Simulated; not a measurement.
Computed results, one entry a study.

```xyz
5
Lattice="4.601 0.000 0.000 0.000 4.601 0.000 0.000 0.000 4.601" Properties=species:S:1:pos:R:3 pbc="T T T" subject="A hypothetical structure for LaRuS3" method="DFT, PBEsol, plane-wave PAW, files of the set soft_1, scalar-relativistic, no spin, cell and ions relaxed at zero pressure; PAW set soft_1 (and 1 further level or step)" program="unnamed code" settings_of_one_run="cutoff 420 eV, 6×6×6 k-mesh, Fermi-Dirac occupations, smearing width 0.05 eV, PAW set soft 1" cost="2 runs, 9.6 s in all on 4 threads of Arm Neoverse V1, shared host (the runs of this entry)" notes="This run has no spin polarisation although its electron count is odd. Bands cross the Fermi level, so it is a metal or semimetal at this level. The electron count is odd, which forces that without spin polarisation or a larger cell. Spin-orbit coupling is left out, which can matter for elements this heavy. The runs have no spin, and magnetism wasn’t tested." space_group_relaxed="Pm-3m" conventional_cell="a = 4.601, b = 4.601, c = 4.601 Å; α = 90.0°, β = 90.0°, γ = 90.0°" volume_per_atom="19.49 Å³ (guess 20.67)"
La    0.000    0.000    0.000
Ru    2.301    2.301    2.301
S     2.301    0.000    2.301
S     0.000    2.301    2.301
S     2.301    2.301    0.000
```

[Logs are printed without paths, hosts, clocks, repeated set-up lines and the standing remarks that a program may print on its own settings, such as how far it seeks lower states.]

[Hosts, paths, dates, database ids (printed as entryN), source tags and the programs' standing remarks are cut or masked in the printed files.]
